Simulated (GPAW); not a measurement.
# O K-edge XANES of Ti2O (P-3m1)

Aim: the near-edge shape at the O K edge of Ti2O (P-3m1), and what the core hole does to it.

Method: X-ray absorption from dipole matrix elements to empty bands, plane-wave PAW LDA, in GPAW 26.7.0.

### 1. Starting point

It takes space group P-3m1 (No. 164, trigonal). The conventional cell has a = 2.919 Å, b = 2.919 Å, c = 4.713 Å, α = 90.00°, β = 90.00°, γ = 120.00°. Ti has 3 O at 2.14 Å nearest. Nearest to O lie 6 Ti at 2.14 Å. Farther neighbours and most contacts between anions are not listed.

Coordinates:

```
Ti O
1.0
     2.91940    0.00000    0.00000
    -1.45970    2.52827    0.00000
     0.00000    0.00000    4.71300
Ti O
2 1
Direct
  0.33333 0.66667 0.72126
  0.66667 0.33333 0.27874
  0.00000 0.00000 0.00000
```

### 2. Ground state of the crystal

A plain self-consistent run shows whether there is a gap, which decides the set-up of the core-hole run.

File scf.py:

```python
import numpy as np
from ase import Atoms
from ase.parallel import parprint, paropen
from gpaw import GPAW, PW, FermiDirac, Mixer, MixerDif, setup_paths
from gpaw.test import gen
setup_paths.insert(0, '.')
gen('O', name='nch1s', xcname='LDA', corehole=(1, 0, 0), write_xml=True)
from gpaw.mpi import world
world.barrier()

atoms = Atoms('Ti2O',
    cell=[[2.9194, 0, 0],
     [-1.4597, 2.52827456, 0],
     [0, 0, 4.713]],
    scaled_positions=[[0.33333333, 0.66666667, 0.72126],
     [0.66666667, 0.33333333, 0.27874],
     [0, 0, 0]],
    pbc=True)
atoms.calc = calc = GPAW(legacy_gpaw=True, mode=PW(500), xc='LDA', setups={2: 'nch1s'},
    kpts={'size': (10, 10, 5), 'gamma': True}, occupations=FermiDirac(0.05),
    charge=0, mixer=Mixer(0.1, 5, 50), maxiter=150,
    convergence={'density': 0.0001}, txt='scf.txt')
energy = atoms.get_potential_energy() + calc.get_reference_energy()
ef = calc.get_fermi_level()
out = dict(energy=energy, fermi=ef, forces=atoms.get_forces().tolist())
parprint(f'all-electron energy {energy:.4f} eV, Fermi level {ef:.4f} eV')
ev = np.array([[calc.get_eigenvalues(k, s) for k in range(len(calc.get_ibz_k_points()))] for s in range(calc.get_number_of_spins())])
out['homo'], out['lumo'], out['counts'] = ev[ev < ef].max(), ev[ev > ef].min(), sorted(set((ev < ef).sum((0, 2)).tolist()))
out['filled'] = (ev[:, 0] < ef).sum(1).tolist()
import json
with paropen('out.json', 'w') as f:
    json.dump(out, f)
```

Launch:

```sh
$ OMP_NUM_THREADS=1 mpirun -n 4 gpaw python scf.py
```

Numbers of over 12 decimals in the logs are rounded to 6 here.

What it wrote:

```text
Input parameters:
  convergence: {density: 0.0001}
  kpts: {gamma: True,
         size: (10, 10, 5)}
  maxiter: 150
  mixer: {backend: pulay,
          beta: 0.1,
          method: separate,
          nmaxold: 5,
          weight: 50}
  mode: {ecut: 500.0,
         name: pw}
  occupations: {fixmagmom: False,
                name: fermi-dirac,
                width: 0.05}
  setups: {2: nch1s}

Initialize ...

[... PAW data sets ...]

Reference energy: -48375.806187  # eV

Spin-paired calculation

[... convergence settings ...]
Symmetries present (total): 4
  [... symmetry matrices ...]

500 k-points: 10 x 10 x 5 Monkhorst-Pack grid + [1/20,1/20,0.000000]
141 k-points in the irreducible part of the Brillouin zone
       k-points in crystal coordinates                weights
   0:     0.00000000    0.00000000    0.00000000          1/500
   1:     0.00000000    0.00000000    0.20000000          2/500
   2:     0.00000000    0.00000000    0.40000000          2/500
   3:     0.00000000    0.10000000   -0.40000000          2/500
   4:     0.00000000    0.10000000   -0.20000000          2/500
   5:     0.00000000    0.10000000    0.00000000          2/500
   6:     0.00000000    0.10000000    0.20000000          2/500
   7:     0.00000000    0.10000000    0.40000000          2/500
   8:     0.00000000    0.20000000   -0.40000000          2/500
   9:     0.00000000    0.20000000   -0.20000000          2/500
          ...
 140:     0.50000000    0.50000000    0.40000000          4/500

Wave functions: Plane wave expansion
  Cutoff energy: 500.000 eV
  Number of coefficients (min, max): 871, 898
  Pulay-stress correction: 0.000000 eV/Ang^3 (de/decut=0.000000)
  Using FFTW library
  Wavefunction extrapolation:
    Improved wavefunction reuse through dual PAW basis

Occupation numbers: Fermi-Dirac:
  width: 0.0500  # eV

Eigensolver
   Davidson(niter=2)

Densities:
  Coarse grid: 16*16*25 grid
  Fine grid: 32*32*50 grid
  Total Charge: 0.000000

Density mixing:
  Method: separate
  Backend: pulay
  Linear mixing parameter: 0.1
  old densities: 5
  Width of damping distribution: 1.1
  Damping of long wavelength oscillations: 50

[... Hamiltonian set-up ...]
Number of atoms: 3
Number of atomic orbitals: 30
Number of bands in calculation: 22
Number of valence electrons: 30
Bands to converge: occupied

... initialized

Initializing position-dependent things.

Density initialized from atomic densities
Creating initial wave functions:
  22 bands from LCAO basis set

        Ti

           Ti

       O

Atomic positions and initial magnetic moments

Positions:
   0 Ti    -0.000000    1.685516    3.399298    ( 0.0000,  0.0000,  0.0000)
   1 Ti     1.459700    0.842758    1.313702    ( 0.0000,  0.0000,  0.0000)
   2 O      0.000000    0.000000    0.000000    ( 0.0000,  0.0000,  0.0000)

Unit cell:
           periodic     x           y           z      points  spacing
  1. axis:    yes    2.919400    0.000000    0.000000    16     0.1580
  2. axis:    yes   -1.459700    2.528275    0.000000    16     0.1580
  3. axis:    yes    0.000000    0.000000    4.713000    25     0.1885

  Lengths:   2.919400   2.919400   4.713000
  Angles:   90.000000  90.000000 120.000000

Effective grid spacing dv^(1/3) = 0.1758

iter:   1   -27.473875
iter:   2   -26.898573   -1.18  -1.17
iter:   3   -26.243432   -0.63  -1.26
iter:   4   -26.238765   -1.62  -1.58
iter:   5   -26.219041   -1.61  -1.63
iter:   6   -26.244748   -1.69  -1.99
iter:   7   -26.219966   -2.43  -2.18
iter:   8   -26.218152   -2.87  -2.59
iter:   9   -26.217869c  -3.86  -2.98
iter:  10   -26.217818c  -3.83  -3.14
iter:  11   -26.217796c  -5.14  -3.59
iter:  12   -26.217787c  -5.34  -3.61
iter:  13   -26.217810c  -5.06  -3.71
iter:  14   -26.217797c  -5.56  -3.70
iter:  15   -26.217801c  -6.54  -4.07c
iter:  16   -26.217799c  -6.02  -4.19c
iter:  17   -26.217797c  -6.12  -4.41c
iter:  18   -26.217797c  -7.52c -5.04c

Converged after 18 iterations.

Dipole moment: (0.000000, -0.000000, -0.000000) |e|*Ang

Energy contributions relative to reference atoms: (reference = -48375.806187)

Kinetic:        +26.260719
Potential:      -25.174957
External:        +0.000000
XC:             -27.210459
Entropy (-ST):   -0.007168
Local:           -0.089518
SIC:             +0.000000
--------------------------
Free energy:    -26.221381
Extrapolated:   -26.217797

Showing only first 2 kpts
 Kpt  Band  Eigenvalues  Occupancy
  0    13     10.16903    1.99931
  0    14     10.92612    0.00153
  0    15     11.00738    0.00030
  0    16     11.00738    0.00030

  1    13      9.77879    2.00000
  1    14     10.91970    0.00174
  1    15     10.91972    0.00174
  1    16     11.37490    0.00000

Fermi level: 10.56732

No gap
No difference between direct/indirect transitions

Forces in eV/Ang:
  0 Ti    0.00000   -0.00001    1.42609
  1 Ti    0.00000    0.00001   -1.42609
  2 O     0.00000    0.00000    0.00000
Scalar-relativistic atomic LDA calculation for O (Oxygen, Z=8)
Core hole in 1s state (1s occupation: 2.0)
300 radial gridpoints.
|------------------------------------------------|
|------------------------------------------------|
[... the atom generator's iteration count ...]

Energy contributions:
-------------------------
Kinetic:      +74.266897
XC:            -7.772280
Potential:   -141.018865
-------------------------
Total:        -74.524248

state      eigenvalue         ekin         rmax
-----------------------------------------------
1s^2.0 :   -18.772897    28.821965        0.130
2s^2.0 :    -0.872866     3.204810        0.874
2p^4.0 :    -0.337925     2.553337        0.813
-----------------------------------------------
(units: Bohr and Hartree)

Generating PAW setup
Kinetic energy of the core from tauc = 57.689706
Cutoffs:
rc(s)=1.300
rc(p)=1.130
rc(d)=1.170
rc(vbar)=1.300
rc(comp)=1.260
rc(nct)=1.300

Kinetic energy of the core states: 57.643930
Charge: 0.0
Core electrons: 2.0
Valence electrons: 6.0
Pseudo-core charge: 0.000776
Shape function alpha=6.299
Pseudo-electron charge 5.666261
state    eigenvalue         norm
--------------------------------
2s(2) :    -0.872866     1.079797
*s    :     0.127134
2p(4) :    -0.337925     0.876472
*p    :     0.662075
*d    :     0.000000
--------------------------------

Diagonalizing with gridspacing h=0.050

state   all-electron     PAW
-------------------------------
2s:      -0.872866    -0.873954
2p:      -0.337925    -0.341740
*d:                    0.050276
*f:                    0.077289
-------------------------------
all-electron energy -48402.0240 eV, Fermi level 10.5673 eV
```

Wall time 19 s (4 MPI ranks of Arm Neoverse V1, shared host); peak memory 0.19 GiB.

The mesh shows no gap, so the system is treated as a metal and the core electron is put at the Fermi level (neutral cell).

### 3. Spectrum without a core hole, O atom 3

Without a hole the spectrum is the empty density of states of the right symmetry on the absorber, weighted by matrix elements. It needs only the small cell and serves as the baseline. The data set with a hole of occupation 0 only carries the core orbital.

The absorber has 6 Ti at 2.14 Å (octahedral, site symmetry -3m).

File xas.py:

```python
import numpy as np
from ase import Atoms
from ase.parallel import parprint, paropen
from gpaw import GPAW, PW, FermiDirac, Mixer, MixerDif, setup_paths
from gpaw.test import gen
setup_paths.insert(0, '.')
gen('O', name='nch1s', xcname='LDA', corehole=(1, 0, 0), write_xml=True)
from gpaw.mpi import world
world.barrier()

atoms = Atoms('Ti2O',
    cell=[[2.9194, 0, 0],
     [-1.4597, 2.52827456, 0],
     [0, 0, 4.713]],
    scaled_positions=[[0.33333333, 0.66666667, 0.72126],
     [0.66666667, 0.33333333, 0.27874],
     [0, 0, 0]],
    pbc=True)
atoms.calc = calc = GPAW(legacy_gpaw=True, mode=PW(500), xc='LDA', setups={2: 'nch1s'},
    kpts={'size': (13, 13, 7), 'gamma': True}, occupations=FermiDirac(0.1),
    charge=0, mixer=Mixer(0.1, 5, 50), maxiter=150,
    convergence={'density': 0.0001}, txt='scf.txt')
energy = atoms.get_potential_energy() + calc.get_reference_energy()
ef = calc.get_fermi_level()
out = dict(energy=energy, fermi=ef, forces=atoms.get_forces().tolist())
parprint(f'all-electron energy {energy:.4f} eV, Fermi level {ef:.4f} eV')
ev = np.array([[calc.get_eigenvalues(k, s) for k in range(len(calc.get_ibz_k_points()))] for s in range(calc.get_number_of_spins())])
out['homo'], out['lumo'], out['counts'] = ev[ev < ef].max(), ev[ev > ef].min(), sorted(set((ev < ef).sum((0, 2)).tolist()))
out['filled'] = (ev[:, 0] < ef).sum(1).tolist()

from ase.units import Ha
from gpaw.xas import dipole_matrix_elements
nb = int(calc.get_number_of_electrons() / 2) + 34
top = nb
nscf = calc.fixed_density(kpts={'size': (8, 8, 4), 'gamma': True},
    convergence={'eigenstates': 1.0}, txt='nscf.txt')
nscf.diagonalize_full_hamiltonian(nbands=nb)
cell = atoms.cell.array
ops = [cell.T @ U.T @ np.linalg.inv(cell.T) for U in nscf.wfs.kd.symmetry.op_scc]
E = np.arange(-25, 34, 0.1)
fwhm = np.interp(E, [4, 25], [0.9, 3.5])
Y, X, zero, highest = 0, 0, 1e9, 1e9
for spin in range(nscf.get_number_of_spins()):
    wfs = nscf.wfs
    A = dipole_matrix_elements(wfs.setups[2])
    eps = np.zeros((wfs.kd.nibzkpts, nb))
    d = np.zeros((3, A.shape[1], wfs.kd.nibzkpts, nb), complex)
    for kpt in wfs.kpt_u:
        if kpt.s == spin and 2 in kpt.P_ani:
            eps[kpt.k] = kpt.eps_n * Ha
            d[:, :, kpt.k] = (kpt.weight * wfs.nspins / 2) ** 0.5 * np.inner(A, kpt.P_ani[2])
    world.sum(eps)
    world.sum(d)
    T = np.einsum('amkn,bmkn->abkn', d, d.conj()).real
    T = sum(np.einsum('ai,ijkn,bj->abkn', R, T, R) for R in ops) / len(ops)
    empty = eps > ef
    zero, highest = min(zero, eps[empty].min()), min(highest, eps[:, top - 1].min())
    lines = [(eps, T, empty)] if spin == 0 else lines + [(eps, T, empty)]
for eps, T, empty in lines:
    f = np.einsum('aakn->akn', T).reshape(3, -1)
    x = eps.ravel() - zero
    w = np.interp(x, E, fwhm) / 2.35482
    g = np.exp(-0.5 * ((E[:, None] - x) / w) ** 2) / (w * (2 * np.pi) ** 0.5)
    Y = Y + (f * empty.ravel()) @ g.T
    X = X + (f * ~empty.ravel()) @ g.T
out.update(E=E.round(2).tolist(), xas=Y.tolist(), xes=X.tolist(), zero=zero, valid=highest - zero, nk=len(eps), nb=nb)
for i in range(0, len(E), 10):
    parprint(f'{E[i]:7.2f}', *(f'{v:10.3e}' for v in Y[:, i]))
import json
with paropen('out.json', 'w') as f:
    json.dump(out, f)
```

Launch:

```sh
$ OMP_NUM_THREADS=1 mpirun -n 4 gpaw python xas.py
```

What it wrote:

```text
Input parameters:
  convergence: {density: 0.0001}
  kpts: {gamma: True,
         size: (13, 13, 7)}
  maxiter: 150
  mixer: {backend: pulay,
          beta: 0.1,
          method: separate,
          nmaxold: 5,
          weight: 50}
  mode: {ecut: 500.0,
         name: pw}
  occupations: {fixmagmom: False,
                name: fermi-dirac,
                width: 0.1}
  setups: {2: nch1s}

Initialize ...

[...]
*p    :     0.662075
*d    :     0.000000
--------------------------------

Diagonalizing with gridspacing h=0.050

state   all-electron     PAW
-------------------------------
2s:      -0.872866    -0.873954
2p:      -0.337925    -0.341740
*d:                    0.050276
*f:                    0.077289
-------------------------------
all-electron energy -48402.0203 eV, Fermi level 10.5839 eV
[...]
32.00  1.003e-04  1.003e-04  3.976e-05
  33.00  9.162e-05  9.162e-05  5.511e-05
[key lines of the parts left out:]
Converged after 18 iterations.
Dipole moment: (0.000000, -0.000000, -0.000000) |e|*Ang
Free energy:    -26.229831
Fermi level: 10.58391
```

Run time: 89 s. Hardware: 4 MPI ranks; peak memory 0.33 GiB.

The O K spectrum, O atom 3, no core hole (energy from the lowest empty level; intensity scaled to a mean of 1 over the first 20 eV; polarised curves are means over the symmetry-equivalent atoms):

```
E (eV)  isotropic  ε ⊥ c  ε ∥ c
 -2.00       0.00   0.00   0.00
 -1.25       0.00   0.00   0.00
 -0.50       0.04   0.05   0.02
  0.25       0.40   0.45   0.29
  1.00       1.66   1.88   1.22
  1.75       2.13   2.34   1.72
  2.50       1.77   1.66   1.97
  3.25       1.69   1.69   1.71
  4.00       1.86   1.88   1.81
  4.75       0.88   0.80   1.04
  5.50       0.81   0.74   0.95
  6.25       0.84   0.81   0.89
  7.00       1.05   0.99   1.17
  7.75       1.02   0.90   1.24
  8.50       0.69   0.61   0.86
  9.25       0.50   0.34   0.81
 10.00       0.66   0.50   0.98
 10.75       1.02   1.08   0.89
 11.50       1.52   1.80   0.96
 12.25       1.58   1.89   0.96
 13.00       1.30   1.51   0.89
 13.75       1.02   1.13   0.79
 14.50       0.75   0.81   0.64
 15.25       0.56   0.56   0.56
 16.00       0.48   0.43   0.59
 16.75       0.48   0.42   0.60
 17.50       0.50   0.48   0.55
 18.25       0.52   0.55   0.48
 19.00       0.53   0.57   0.46
 19.75       0.51   0.52   0.51
 20.50       0.49   0.43   0.60
 21.25       0.48   0.37   0.71
 22.00       0.51   0.35   0.83
 22.75       0.55   0.36   0.93
 23.50       0.60   0.39   1.00
 24.25       0.63   0.43   1.02
 25.00       0.65   0.48   0.98
 25.75       0.67   0.54   0.92
 26.50       0.71   0.65   0.85
 27.25       0.78   0.78   0.77
 28.00       0.85   0.93   0.68
 28.75       0.90   1.05   0.58
 29.50       0.91   1.12   0.48
 30.25       0.90   1.14   0.40
 31.00       0.88   1.13   0.38
 31.75       0.86   1.09   0.40
```

Main maxima below 24 eV (height): 1.5 eV (2.27), 3.8 eV (1.90), 7.3 eV (1.07), 11.9 eV (1.62) and 18.9 eV (0.53). A K edge sees empty p states; the first features are O p mixed into the empty d states of the Ti neighbours, and the broad ones above probably into the cations' higher empty bands.

The same matrix elements for filled bands give the O K emission of O atom 3 (ground-state approximation; energy from the lowest empty level, largest value 1):

```csv
E (eV),emission
-24.00,0.00
-23.25,0.00
-22.50,0.00
-21.75,0.00
-21.00,0.00
-20.25,0.00
-19.50,0.00
-18.75,0.00
-18.00,0.00
-17.25,0.00
-16.50,0.00
-15.75,0.00
-15.00,0.00
-14.25,0.00
-13.50,0.00
-12.75,0.00
-12.00,0.00
-11.25,0.00
-10.50,0.00
-9.75,0.00
-9.00,0.02
-8.25,0.32
-7.50,0.75
-6.75,0.97
-6.00,0.57
-5.25,0.06
-4.50,0.00
-3.75,0.00
-3.00,0.01
-2.25,0.03
-1.50,0.06
-0.75,0.06
0.00,0.02
0.75,0.00
1.50,0.00
2.25,0.00
3.00,0.00
```

Emission maxima: -7.0 eV (1.00) and -1.0 eV (0.06).

### 4. Supercell without a hole, the energy reference

The photon energy needs a difference of total energies, so the cell and mesh of the coming hole run are first run without a hole.

scf.py, as its differences from that of step 2:

```diff
@@ -10,12 +10,33 @@
 
-atoms = Atoms('Ti2O',
-    cell=[[2.9194, 0, 0],
-     [-1.4597, 2.52827456, 0],
-     [0, 0, 4.713]],
-    scaled_positions=[[0.33333333, 0.66666667, 0.72126],
-     [0.66666667, 0.33333333, 0.27874],
-     [0, 0, 0]],
+atoms = Atoms('Ti16O8',
+    cell=[[-4.3791, 2.52827456, 4.713],
+     [4.3791, -2.52827456, 4.713],
+     [2.9194, 5.05654913, -4.713]],
+    scaled_positions=[[0.56896333, 0.40229667, 0.25],
+     [0.06896333, 0.90229667, 0.25],
+     [0.44396333, 0.77729667, 0.5],
+     [0.94396333, 0.27729667, 0.5],
+     [0.81896333, 0.65229667, 0.75],
+     [0.31896333, 0.15229667, 0.75],
+     [0.19396333, 0.52729667, 0],
+     [0.69396333, 0.02729667, 0],
+     [0.18103667, 0.34770333, 0.25],
+     [0.68103667, 0.84770333, 0.25],
+     [0.05603667, 0.72270333, 0.5],
+     [0.55603667, 0.22270333, 0.5],
+     [0.43103667, 0.59770333, 0.75],
+     [0.93103667, 0.09770333, 0.75],
+     [0.80603667, 0.47270333, 0],
+     [0.30603667, 0.97270333, 0],
+     [0, 0, 0],
+     [0.5, 0.5, 0],
+     [0.875, 0.375, 0.25],
+     [0.375, 0.875, 0.25],
+     [0.25, 0.25, 0.5],
+     [0.75, 0.75, 0.5],
+     [0.625, 0.125, 0.75],
+     [0.125, 0.625, 0.75]],
     pbc=True)
-atoms.calc = calc = GPAW(legacy_gpaw=True, mode=PW(500), xc='LDA', setups={2: 'nch1s'},
-    kpts={'size': (10, 10, 5), 'gamma': True}, occupations=FermiDirac(0.05),
+atoms.calc = calc = GPAW(legacy_gpaw=True, mode=PW(500), xc='LDA', setups={16: 'nch1s'},
+    kpts={'size': (3, 3, 3), 'gamma': True}, occupations=FermiDirac(0.1),
     charge=0, mixer=Mixer(0.1, 5, 50), maxiter=150,
```

Launch:

```sh
$ OMP_NUM_THREADS=1 mpirun -n 4 gpaw python scf.py
```

What it wrote:

```text
Input parameters:
  convergence: {density: 0.0001}
  kpts: {gamma: True,
         size: (3, 3, 3)}
  maxiter: 150
  mixer: {backend: pulay,
          beta: 0.1,
          method: separate,
          nmaxold: 5,
          weight: 50}
  mode: {ecut: 500.0,
         name: pw}
  occupations: {fixmagmom: False,
                name: fermi-dirac,
                width: 0.1}
  setups: {16: nch1s}

Initialize ...

[...]
2s(2) :    -0.872866     1.079797
*s    :     0.127134
2p(4) :    -0.337925     0.876472
*p    :     0.662075
*d    :     0.000000
--------------------------------

Diagonalizing with gridspacing h=0.050

state   all-electron     PAW
-------------------------------
2s:      -0.872866    -0.873954
2p:      -0.337925    -0.341740
*d:                    0.050276
*f:                    0.077289
-------------------------------
all-electron energy -387216.2084 eV, Fermi level 10.5640 eV
[key lines of the parts left out:]
Converged after 24 iterations.
Dipole moment: (0.000000, 0.000000, -0.000000) |e|*Ang
Free energy:   -209.862989
Fermi level: 10.56402
```

Run time: 5.2 min. Hardware: 4 MPI ranks; peak memory 0.56 GiB.

Reference energy: -387216.208 eV with the cores included.

[end of part 1 of 3]

[Banner, clock and machine lines of the logs are left out without a mark of their own.]

[Logs are printed without paths, hosts, clocks, repeated set-up lines and the standing remarks that a program may print on its own settings, such as how far it seeks lower states.]

[Hosts, paths, dates, database ids (printed as entryN), source tags and the programs' standing remarks are cut or masked in the printed files.]

[Lists of maxima count a maximum above −3 eV only where it reaches 4 % of the highest in the window and stands out from its surroundings by 2 % of it (1.5 % where it reaches 55 %); shoulders and weaker maxima are passed over, and of the rest the first, up to two pre-edge ones and the few strongest are named.]
